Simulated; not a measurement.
# Pulling apart: apex to apex contact, between Cu (111) faces with pyramids, part 3 of 7

When does the contact break, and what does it conduct before?

DFT PBE, plane waves, PAW; relaxation of a junction, electrodes held but for their tips (the session's first sound run).

So far, conductance of the junction (G₀): step 3 (transmission, displacement 0 Å) 0.973.

## Step 5: Transmission, displacement 0.3 Å

This step: DFT PBE, plane waves, PAW; transmission of a junction between electrodes.

The transmission is computed for this geometry in the same way.

Contents of input.yaml:

```yaml
crystal:
  lattice:
    - [7.7003928471, 0.0, 0.0]
    - [3.8501964236, 6.6687358247, 0.0]
    - [0.0, 0.0, 21.1787417418]
  atoms:
    - { symbol: Cu, position: [0.722222222, 0.722222222, 1.0e-10] }
    - { symbol: Cu, position: [0.722222222, 0.055555556, 1.0e-10] }
    - { symbol: Cu, position: [0.722222222, 0.388888889, 1.0e-10] }
    - { symbol: Cu, position: [0.055555556, 0.722222222, 1.0e-10] }
    - { symbol: Cu, position: [0.0555555557, 0.0555555557, 1.0e-10] }
    - { symbol: Cu, position: [0.0555555557, 0.3888888887, 1.0e-10] }
    - { symbol: Cu, position: [0.388888889, 0.722222222, 1.0e-10] }
    - { symbol: Cu, position: [0.3888888887, 0.0555555557, 1.0e-10] }
    - { symbol: Cu, position: [0.388888889, 0.388888889, 1.0e-10] }
    - { symbol: Cu, position: [0.8333333333, 0.8333333333, 0.0989568456] }
    - { symbol: Cu, position: [0.833333333, 0.166666667, 0.0989568456] }
    - { symbol: Cu, position: [0.833333333, 0.5, 0.0989568456] }
    - { symbol: Cu, position: [0.166666667, 0.833333333, 0.0989568456] }
    - { symbol: Cu, position: [0.1666666667, 0.1666666667, 0.0989568456] }
    - { symbol: Cu, position: [0.166666667, 0.5, 0.0989568456] }
    - { symbol: Cu, position: [0.5, 0.833333333, 0.0989568456] }
    - { symbol: Cu, position: [0.5, 0.166666667, 0.0989568456] }
    - { symbol: Cu, position: [0.5, 0.5, 0.0989568456] }
    - { symbol: Cu, position: [0.9444444443, 0.9444444443, 0.1979136911] }
    - { symbol: Cu, position: [0.944444444, 0.277777778, 0.1979136911] }
    - { symbol: Cu, position: [0.9444444443, 0.6111111113, 0.1979136911] }
    - { symbol: Cu, position: [0.277777778, 0.944444444, 0.1979136911] }
    - { symbol: Cu, position: [0.277777778, 0.277777778, 0.1979136911] }
    - { symbol: Cu, position: [0.277777778, 0.611111111, 0.1979136911] }
    - { symbol: Cu, position: [0.6111111113, 0.9444444443, 0.1979136911] }
    - { symbol: Cu, position: [0.611111111, 0.277777778, 0.1979136911] }
    - { symbol: Cu, position: [0.611111111, 0.611111111, 0.1979136911] }
    - { symbol: Cu, position: [0.3930541962, 0.3930541962, 0.2924769017] }
    - { symbol: Cu, position: [0.7138916077, 0.3930541962, 0.2924769017] }
    - { symbol: Cu, position: [0.3930541962, 0.7138916077, 0.2924769017] }
    - { symbol: Cu, position: [0.5, 0.5, 0.3898842189] }
    - { symbol: Cu, position: [0.5, 0.5, 0.5111589354] }
    - { symbol: Cu, position: [0.6069458038, 0.6069458038, 0.6085662526] }
    - { symbol: Cu, position: [0.2861083923, 0.6069458038, 0.6085662526] }
    - { symbol: Cu, position: [0.6069458038, 0.2861083923, 0.6085662526] }
    - { symbol: Cu, position: [0.388888889, 0.388888889, 0.7031294631] }
    - { symbol: Cu, position: [0.388888889, 0.722222222, 0.7031294631] }
    - { symbol: Cu, position: [0.3888888887, 0.0555555557, 0.7031294631] }
    - { symbol: Cu, position: [0.722222222, 0.388888889, 0.7031294631] }
    - { symbol: Cu, position: [0.722222222, 0.722222222, 0.7031294631] }
    - { symbol: Cu, position: [0.722222222, 0.055555556, 0.7031294631] }
    - { symbol: Cu, position: [0.0555555557, 0.3888888887, 0.7031294631] }
    - { symbol: Cu, position: [0.055555556, 0.722222222, 0.7031294631] }
    - { symbol: Cu, position: [0.0555555557, 0.0555555557, 0.7031294631] }
    - { symbol: Cu, position: [0.5, 0.5, 0.8020863086] }
    - { symbol: Cu, position: [0.5, 0.833333333, 0.8020863086] }
    - { symbol: Cu, position: [0.5, 0.166666667, 0.8020863086] }
    - { symbol: Cu, position: [0.833333333, 0.5, 0.8020863086] }
    - { symbol: Cu, position: [0.8333333333, 0.8333333333, 0.8020863086] }
    - { symbol: Cu, position: [0.833333333, 0.166666667, 0.8020863086] }
    - { symbol: Cu, position: [0.166666667, 0.5, 0.8020863086] }
    - { symbol: Cu, position: [0.166666667, 0.833333333, 0.8020863086] }
    - { symbol: Cu, position: [0.1666666667, 0.1666666667, 0.8020863086] }
    - { symbol: Cu, position: [0.611111111, 0.611111111, 0.9010431541] }
    - { symbol: Cu, position: [0.6111111113, 0.9444444443, 0.9010431541] }
    - { symbol: Cu, position: [0.611111111, 0.277777778, 0.9010431541] }
    - { symbol: Cu, position: [0.9444444443, 0.6111111113, 0.9010431541] }
    - { symbol: Cu, position: [0.9444444443, 0.9444444443, 0.9010431541] }
    - { symbol: Cu, position: [0.944444444, 0.277777778, 0.9010431541] }
    - { symbol: Cu, position: [0.277777778, 0.611111111, 0.9010431541] }
    - { symbol: Cu, position: [0.277777778, 0.944444444, 0.9010431541] }
    - { symbol: Cu, position: [0.277777778, 0.277777778, 0.9010431541] }
kpoints:
  mp_grid: { grid: [4, 4, 1] }
scf:
  occupations: { method: fermi_dirac, width: 0.1 }
hamiltonian:
  xc: pbe
output:
  transmission:
    leads: [[53, 0]]
    e_range: [-0.42, 0.42]
    de: 0.035
    kmesh: [4, 4]
  write_potential: true
  write_density: true
  volumetric_format: npy
```

The run is started by

```bash
$ dft run input.yaml --threads 16 --pin off --max-ram 61440MiB --backend cuda --events-out ev --progress --plain --runs-dir out --max-vram 78GiB
```

Numbers of over 12 decimals in the logs are rounded to 6 here.

What it wrote:

```text
[...]
Crystal: 62 atoms, lattice volume = 1087.568 Å³
Basis set: ecut = 420 eV, 21257 PW (Γ)
Bands: 707, of which v1, the nominal top of the filled ones, is band 589 counted from 1 (588 counted from 0)
Symmetry: 12 space group operations
[...]
k-points: 4 of 16
[...]
SCF iter   1: F=—  HF=-410747.824574 eV  |F-HF|=—  |Δ(HF+E_count)|=         —  Δρ=2.75e-3  dr2=3.43e-1  ethr=1.77e-3  ⟨swp⟩=6.0  Hψ=10585  notcnv=0  defer=134
[...]
SCF iter   6: F=—  HF=-410747.812967 eV  |F-HF|=—  |Δ(HF+E_count)|=   3.78e-2  Δρ=6.00e-5  dr2=7.47e-5  ethr=5.57e-8  ⟨swp⟩=2.2  Hψ=4858  notcnv=0  defer=318
[...]
SCF iter   9: F=—  HF=-410747.826604 eV  |F-HF|=—  |Δ(HF+E_count)|=   1.12e-7  Δρ=8.26e-6  dr2=6.76e-7  ethr=3.49e-10  ⟨swp⟩=2.0  Hψ=4145  notcnv=0  defer=317
[...]
SCF iter  11: F=-410747.826604 eV  HF=-410747.826604 eV  |F-HF|=7.97e-9  |Δ(HF+E_count)|=   2.04e-9  Δρ=1.50e-6  dr2=3.14e-8  ethr=8.49e-12  ⟨swp⟩=11.0  Hψ=13274  notcnv=0
SCF 1 converged in 11 iterations: F = -410747.826604 eV  dr2 = 3.14e-8
[...]
transmission: 12 of 108 steps passed
transmission: 27 of 108 steps passed
[...]
transmission: 108 of 108 steps passed
[...]
SCF converged after 11 iterations
[...]
--- Transmission ---
  basis      : 451 plane waves across, 27 finite elements along
  points     : 4, standing for a mesh of 4 x 4
  on the GPU : 4 of these points
[...]
filled         : 21.0 meV over the level at which it is neutral
    channels       : 7.312500e0 a spin
[...]
junction   : crystal 0 to crystal 0, -0.35 to 18.73 Å
    transmission   : 9.462293e-1 a spin
[...]
resistance     : 6.3044e-3 Ω µm² beyond half of each lead's own
```

It took 33 s on 1 × NVIDIA GB200 with 16 threads of Arm Neoverse V2, shared host; peak memory 4.9 GiB.

Numbers from this step:

```yaml
energy_at_zero_smearing: -410747.4395 eV
transmission_at_the_energy_nearest_the_fermi_level_one_spin: 0.9462
step_of_the_lead_s_hamiltonian: 27.6 meV
conductance_of_the_junction: 0.9191 G₀
```

Table of transmission, one spin by energy, zero at the Fermi level:

| energy (eV) | transmission, one spin |
| --- | --- |
| -0.420 | 0.968 |
| -0.385 | 0.963 |
| -0.350 | 0.958 |
| -0.315 | 0.953 |
| -0.280 | 0.946 |
| -0.245 | 0.935 |
| -0.210 | 0.917 |
| -0.175 | 0.884 |
| -0.140 | 0.796 |
| -0.105 | 0.795 |
| -0.070 | 0.965 |
| -0.035 | 0.972 |
| 0.000 | 0.946 |
| 0.035 | 0.889 |
| 0.070 | 0.868 |
| 0.105 | 0.854 |
| 0.140 | 0.846 |
| 0.175 | 0.843 |
| 0.210 | 0.841 |
| 0.245 | 0.843 |
| 0.280 | 0.849 |
| 0.315 | 0.849 |
| 0.350 | 0.853 |
| 0.385 | 0.859 |
| 0.420 | 0.866 |

The conductance is 0.919 G₀. The conductance is 0.94 times that of the last run that gave one. The lead's Hamiltonian steps by 27.6 meV, which the program calls too much for a lead. The largest term of the program's error estimate is 20 %, from the steps of its leads' Hamiltonians or their offsets.

## Step 6: Relaxing the junction, displacement 0.6 Å

This step: DFT PBE, plane waves, PAW; relaxation of a junction, electrodes held but for their tips.

The electrodes are moved to a displacement of 0.6 Å, starting from the last relaxed geometry, with the added length put in thirds behind each tip atom and into one gap between the tips; the free atoms then relax.

The cell differs from the one that the last finished run ended in (c 21.179 → 21.479 Å).

Contents of input.yaml:

```yaml
crystal:
  lattice:
    - [7.7003928471, 0.0, 0.0]
    - [3.8501964236, 6.6687358247, 0.0]
    - [0.0, 0.0, 21.4787417418]
  atoms:
    - { symbol: Cu, position: [0.722222222, 0.722222222, 0.0] }
    - { symbol: Cu, position: [0.722222222, 0.055555556, 0.0] }
    - { symbol: Cu, position: [0.722222222, 0.388888889, 0.0] }
    - { symbol: Cu, position: [0.055555556, 0.722222222, 0.0] }
    - { symbol: Cu, position: [0.055555556, 0.055555556, 0.0] }
    - { symbol: Cu, position: [0.055555556, 0.388888889, 0.0] }
    - { symbol: Cu, position: [0.388888889, 0.722222222, 0.0] }
    - { symbol: Cu, position: [0.388888889, 0.055555556, 0.0] }
    - { symbol: Cu, position: [0.388888889, 0.388888889, 0.0] }
    - { symbol: Cu, position: [0.833333333, 0.833333333, 0.097574686] }
    - { symbol: Cu, position: [0.833333333, 0.166666667, 0.097574686] }
    - { symbol: Cu, position: [0.833333333, 0.5, 0.097574686] }
    - { symbol: Cu, position: [0.166666667, 0.833333333, 0.097574686] }
    - { symbol: Cu, position: [0.166666667, 0.166666667, 0.097574686] }
    - { symbol: Cu, position: [0.166666667, 0.5, 0.097574686] }
    - { symbol: Cu, position: [0.5, 0.833333333, 0.097574686] }
    - { symbol: Cu, position: [0.5, 0.166666667, 0.097574686] }
    - { symbol: Cu, position: [0.5, 0.5, 0.097574686] }
    - { symbol: Cu, position: [0.944444444, 0.944444444, 0.195149372] }
    - { symbol: Cu, position: [0.944444444, 0.277777778, 0.195149372] }
    - { symbol: Cu, position: [0.944444444, 0.611111111, 0.195149372] }
    - { symbol: Cu, position: [0.277777778, 0.944444444, 0.195149372] }
    - { symbol: Cu, position: [0.277777778, 0.277777778, 0.195149372] }
    - { symbol: Cu, position: [0.277777778, 0.611111111, 0.195149372] }
    - { symbol: Cu, position: [0.611111111, 0.944444444, 0.195149372] }
    - { symbol: Cu, position: [0.611111111, 0.277777778, 0.195149372] }
    - { symbol: Cu, position: [0.611111111, 0.611111111, 0.195149372] }
    - { symbol: Cu, position: [0.393054196, 0.393054196, 0.288391789] }
    - { symbol: Cu, position: [0.713891608, 0.393054196, 0.288391789] }
    - { symbol: Cu, position: [0.393054196, 0.713891608, 0.288391789] }
    - { symbol: Cu, position: [0.5, 0.5, 0.389094356] }
    - { symbol: Cu, position: [0.5, 0.5, 0.513330958] }
    - { symbol: Cu, position: [0.606945804, 0.606945804, 0.614033525] }
    - { symbol: Cu, position: [0.286108392, 0.606945804, 0.614033525] }
    - { symbol: Cu, position: [0.606945804, 0.286108392, 0.614033525] }
    - { symbol: Cu, position: [0.388888889, 0.388888889, 0.707275943] }
    - { symbol: Cu, position: [0.388888889, 0.722222222, 0.707275943] }
    - { symbol: Cu, position: [0.388888889, 0.055555556, 0.707275943] }
    - { symbol: Cu, position: [0.722222222, 0.388888889, 0.707275943] }
    - { symbol: Cu, position: [0.722222222, 0.722222222, 0.707275943] }
    - { symbol: Cu, position: [0.722222222, 0.055555556, 0.707275943] }
    - { symbol: Cu, position: [0.055555556, 0.388888889, 0.707275943] }
    - { symbol: Cu, position: [0.055555556, 0.722222222, 0.707275943] }
    - { symbol: Cu, position: [0.055555556, 0.055555556, 0.707275943] }
    - { symbol: Cu, position: [0.5, 0.5, 0.804850628] }
    - { symbol: Cu, position: [0.5, 0.833333333, 0.804850628] }
    - { symbol: Cu, position: [0.5, 0.166666667, 0.804850628] }
    - { symbol: Cu, position: [0.833333333, 0.5, 0.804850628] }
    - { symbol: Cu, position: [0.833333333, 0.833333333, 0.804850628] }
    - { symbol: Cu, position: [0.833333333, 0.166666667, 0.804850628] }
    - { symbol: Cu, position: [0.166666667, 0.5, 0.804850628] }
    - { symbol: Cu, position: [0.166666667, 0.833333333, 0.804850628] }
    - { symbol: Cu, position: [0.166666667, 0.166666667, 0.804850628] }
    - { symbol: Cu, position: [0.611111111, 0.611111111, 0.902425314] }
    - { symbol: Cu, position: [0.611111111, 0.944444444, 0.902425314] }
    - { symbol: Cu, position: [0.611111111, 0.277777778, 0.902425314] }
    - { symbol: Cu, position: [0.944444444, 0.611111111, 0.902425314] }
    - { symbol: Cu, position: [0.944444444, 0.944444444, 0.902425314] }
    - { symbol: Cu, position: [0.944444444, 0.277777778, 0.902425314] }
    - { symbol: Cu, position: [0.277777778, 0.611111111, 0.902425314] }
    - { symbol: Cu, position: [0.277777778, 0.944444444, 0.902425314] }
    - { symbol: Cu, position: [0.277777778, 0.277777778, 0.902425314] }
kpoints:
  mp_grid: { grid: [2, 2, 1] }
scf:
  occupations: { method: fermi_dirac, width: 0.1 }
hamiltonian:
  xc: pbe
relax:
  constraints:
    - { sites: [0, 1, 2, 3, 4, 5, 6, 7, 8, 9, 10, 11, 12, 13, 14, 15, 16, 17, 18, 19, 20, 21, 22, 23, 24, 25, 26, 35, 36, 37, 38, 39, 40, 41, 42, 43, 44, 45, 46, 47, 48, 49, 50, 51, 52, 53, 54, 55, 56, 57, 58, 59, 60, 61] }
  f_tol: 0.05
  max_steps: 45
```

What it wrote:

```text
[...]
Crystal: 62 atoms, lattice volume = 1102.974 Å³
Basis set: ecut = 420 eV, 21509 PW (Γ), exchange–correlation on 108×108×288 points (8 copies of the dense FFT grid, shifted against one another)
Bands: 707, of which v1, the nominal top of the filled ones, is band 589 counted from 1 (588 counted from 0)
Symmetry: 12 space group operations
[...]
k-points: 2 of 4
[...]
- { symbol: Cu, position: [0.388889, 0.388889, 1.4516126226676325e-10] }
    - { symbol: Cu, position: [0.833333, 0.833333, 0.097575] }
    - { symbol: Cu, position: [0.833333, 0.166667, 0.097575] }
    - { symbol: Cu, position: [0.833333, 0.500000, 0.097575] }
    - { symbol: Cu, position: [0.166667, 0.833333, 0.097575] }
[...]
- { symbol: Cu, position: [0.944444, 0.277777778, 0.902425] }
    - { symbol: Cu, position: [0.277778, 0.611111, 0.902425] }
    - { symbol: Cu, position: [0.277778, 0.944444, 0.902425] }
    - { symbol: Cu, position: [0.277777778, 0.277778, 0.902425] }
[key lines of the parts left out:]
SCF converged after 9 iterations
```

Elapsed: 3.5 s, on 1 × NVIDIA GB200 with 16 threads; peak memory 1.5 GiB; 6.7 s of CPU time.

Relaxation path:

```
step  energy less that of the first step (eV)  largest force component (eV/Å)
   1                                   0.0000                          0.2542
   2                                  -0.0103                          0.1869
   3                                  -0.0209                          0.0149
```

The run keeps the 12 symmetry operations that it works with, so distortions that break them were not tested.

The atoms that moved most (Å):

```
atom      dx      dy      dz  length
Cu32   0.000   0.000   0.063   0.063
Cu31   0.000   0.000  -0.063   0.063
Cu28   0.004   0.003   0.011   0.012
Cu30   0.000  -0.005   0.011   0.012
Cu29  -0.004   0.003   0.011   0.012
Cu35   0.000   0.005  -0.011   0.012
Cu34   0.004  -0.003  -0.011   0.012
Cu33  -0.004  -0.003  -0.011   0.012
```

The largest force component on a free atom ends at 0.015 eV/Å, under the limit of 0.05. The apex atoms end 2.79 Å apart.

(Continued in part 4 of 7.)

[Logs are printed without paths, hosts, clocks, repeated set-up lines and the standing remarks that a program may print on its own settings, such as how far it seeks lower states.]

[Hosts, paths, dates, database ids (printed as entryN), source tags and the programs' standing remarks are cut or masked in the printed files.]
